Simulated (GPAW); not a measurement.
Computed results, one entry a study.

**VSi2P4 monolayer in an electric field**

The cell holds 7 atoms: 4 P, 2 Si and 1 V. Cell: a = 3.484 Å, b = 3.484 Å, c = 23.328 Å, α = 90.0°, β = 90.0°, γ = 120.0°. Vacuum lies along c.

| Quantity | Value |
| --- | --- |
| method | GPAW, PAW setups; slab in vacuum (and 2 further levels or steps) |
| program | GPAW 26.7.0 |
| settings of one run | mode pw, cutoff 400 eV, PBE, k mesh (9, 9), fermi-dirac smearing, smearing width 0.05 eV, nbands 200, dipole on, probe 4.8 Å, vac 7 Å, collinear spin, starting moments 0 0 0 1 0 0 0 μB |
| cost | 10 runs, 70 min in all on 1 thread of INTEL XEON PLATINUM 8581C at 2.10GHz (Emerald Rapids), shared host (the runs of this entry) |
| notes | One magnetic start was tried; another order may lie lower. The layer’s cell and atoms come from the relaxation; spin-orbit coupling and temperature are left out. |
| work function, both faces | 5.43 eV |
| dipole along the normal | 1.3e-4 e Å |
| induced dipole per field | 0.655 e Å per V/Å |
| out-of-plane polarisability per area, α/(ε0 A) | 11.3 Å |

The field induces 0.655 e Å per V/Å, a polarisable thickness α/(ε0 A) of 11.3 Å beside 9.33 Å between the outermost nuclei. A perfect conductor would give the distance between its two image planes; a dielectric of thickness t gives t(1 - 1/ε). The induced dipole is linear in the field over this range.

[Hosts, paths, dates, database ids (printed as entryN), source tags and the programs' standing remarks are cut or masked in the printed files.]
